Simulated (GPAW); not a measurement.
## B/Ru(0001): dipole along the normal against field, fitted and tested on a withheld row

System: B/Ru(0001), 4 Ru and 1 B in the cell. Cell as run: a = 2.700, b = 2.700, c = 26.106 Å, angles 90.0, 90.0, 60.0°, 5 atoms. From the study “B/Ru(0001) in an electric field”.

Method: GPAW, PAW setups; slab in vacuum, relaxation; induced dipole against applied field (GPAW 26.7.0). Settings shared by all rows: cutoff 500 eV. The in-plane lattice was kept as typed, which isn't the functional's own and leaves some strain; spin-orbit coupling and temperature are left out.

Computed values, one withheld:

```tsv
field (V/Å)	dipole along the normal (e·Å)
-0.2	-0.0419
-0.1	-0.0033
-0.05	0.0160
0	0.0353
0.05	0.0545
0.1	0.0738
0.2	?
0.3	0.1508
```

Q: What dipole along the normal should the row at field = 0.2 V/Å hold? Fit a suitable law to the other rows.

**Law.** In a weak field the induced dipole is proportional to the field, so the points should lie on a straight line whose intercept is the permanent dipole. In symbols, p = c0 + c1 F, with dipole along the normal in e·Å.

**Fit.** Least squares on 7 rows: the means are 0.0142857 for F and 0.0407429 for the value; the sums about the means are Sxx = 0.153571 and Sxy = 0.0591807. So c1 = Sxy/Sxx = 0.385363 and c0 = 0.0407429 − c1 × 0.0142857 = 0.035238.

```tsv
field (V/Å)	computed	fit	computed − fit
-0.2	-0.0419	-0.04183	-0.00007
-0.1	-0.0033	-0.00330	0.00000
-0.05	0.0160	0.01597	0.00003
0	0.0353	0.03524	0.00006
0.05	0.0545	0.05451	-0.00001
0.1	0.0738	0.07377	0.00003
0.3	0.1508	0.15085	-0.00005
```

The slope, 0.385 e Å²/V, is the response of the cell; times 14.40 eV Å it is a polarisability volume α of 5.55 Å³. Over the cell's area of 6.313 Å², 4πα/A = 11 Å, which in a slab model is d (1 − 1/ε).

**Prediction.** At field = 0.2 V/Å the law predicts 0.11231 e·Å. The computed value is 0.1123 e·Å, within one unit of its last digit of the prediction. The row lies between fitted rows, so this is an interpolation. The miss is of the size of the rounding of the printed values.

Measured cost of this study's runs, whether or not they are used above (GPAW, whole script, PBE, BRu4, 5 atoms, k-mesh 13×13, cutoff 500 eV): 8 runs, 1.9 to 10 min each, on 1 thread of AMD EPYC 7B13 (Zen 3), shared host.

[Logs are printed without paths, hosts, clocks, repeated set-up lines and the standing remarks that a program may print on its own settings, such as how far it seeks lower states.]

[Hosts, paths, dates, database ids (printed as entryN), source tags and the programs' standing remarks are cut or masked in the printed files.]
